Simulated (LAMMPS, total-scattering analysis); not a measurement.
# (Na0.62,Li0.19,K0.19)Br at several temperatures, unlabelled

(Na0.62,Li0.19,K0.19)Br (Na 30.8, Li 9.5, K 9.7, Br 50.0 atom %) was run from a melt by classical molecular dynamics (LAMMPS) with the embedded-ion method for alkali halides (Zhou, file ffield.eim of the LAMMPS distribution), 600 atoms, and sampled at 1000, 1200 and 1600 K. The totals are in Faber–Ziman form. Below 4 Å⁻¹ the partials are summed on the cell's own reciprocal vectors (from 0.23 Å⁻¹) and folded with a Gaussian of σ = 0.07 Å⁻¹; above it they are transforms of g(r) out to 13.5 Å, tapered over the last 40 %. X-rays take neutral-atom form factors, neutrons coherent lengths (Na 3.63, Li -1.93, K 3.67, Br 6.79 fm). Absorption by Li is ignored. G(r) = 4πrρ₀[g(r) − 1] carries the resolution of a Lorch-windowed transform up to 20 Å⁻¹. The patterns are simulated, not measured. The embedded-ion model was fitted to crystals and melts far too high, so its liquids freeze or slow down where the real salt flows.

X-ray S(Q):

```tsv
Q (Å⁻¹)	A	B	C
1.00	-0.26	-0.25	-0.23
1.25	-0.21	-0.20	-0.17
1.50	0.09	0.13	0.23
1.75	1.97	1.94	1.78
2.00	1.33	1.28	1.31
2.25	1.07	1.11	1.09
2.50	0.90	1.01	0.89
2.75	0.90	0.82	0.86
3.00	0.94	0.99	1.04
3.25	1.32	1.31	1.31
3.50	1.10	1.21	0.97
3.75	0.68	0.73	0.77
4.00	0.76	0.78	0.85
4.25	0.96	0.97	0.97
4.50	1.10	1.10	1.08
4.75	1.18	1.16	1.14
5.00	1.13	1.12	1.09
5.25	0.97	0.97	0.97
5.50	0.85	0.87	0.91
5.75	0.91	0.92	0.94
6.00	1.02	1.01	1.01
6.25	1.07	1.06	1.05
6.50	1.04	1.05	1.03
6.75	1.00	1.00	1.00
7.00	0.96	0.97	0.98
7.25	0.95	0.96	0.96
7.50	0.98	0.98	0.99
7.75	1.03	1.03	1.02
8.00	1.06	1.05	1.04
```

Maxima of the X-ray G(r), r in Å (Å⁻²): A: 2.83 (0.0), 3.29 (0.5), 4.21 (1.6), 6.43 (0.1), 7.86 (0.6), 11.53 (0.3); B: 2.82 (0.0), 3.28 (0.4), 4.20 (1.5), 6.42 (0.0), 7.92 (0.6); C: 3.28 (0.3), 4.20 (1.3), 6.49 (0.0), 7.96 (0.5).

**Question.** Match A to C with the temperatures and say which state each is in.

The highest of the first maxima of G(r) sinks as thermal motion grows: A 1.63, B 1.54, C 1.35. The oscillations beyond 6 Å have r.m.s. A 0.26, B 0.25, C 0.21 Å⁻².

| pattern | T (K) | state | density (g/cm³) | largest m.s.d. (Å²) | Q6 |
| --- | --- | --- | --- | --- | --- |
| A | 1000 | rigid | 2.735 | 1.00 | 0.04 |
| B | 1200 | viscous | 2.694 | 1.59 | 0.04 |
| C | 1600 | viscous | 2.573 | 5.07 | 0.04 |

Q6 is the global bond-order parameter: in a liquid or glass it falls as one over the root of the number of bonds (a few hundredths in 600 atoms, up to 0.15 in 64), and in a crystal it lies between about 0.1 and 0.65 by structure.

Measured cost of a run of the study that this comes from (LAMMPS, dynamics of 29200 steps in all, K58Na185Li57Br300, 600 atoms): 58 s on 1 thread of Intel Xeon Platinum 8488C (Sapphire Rapids), shared host.

[Logs are printed without paths, hosts, clocks, repeated set-up lines and the standing remarks that a program may print on its own settings, such as how far it seeks lower states.]
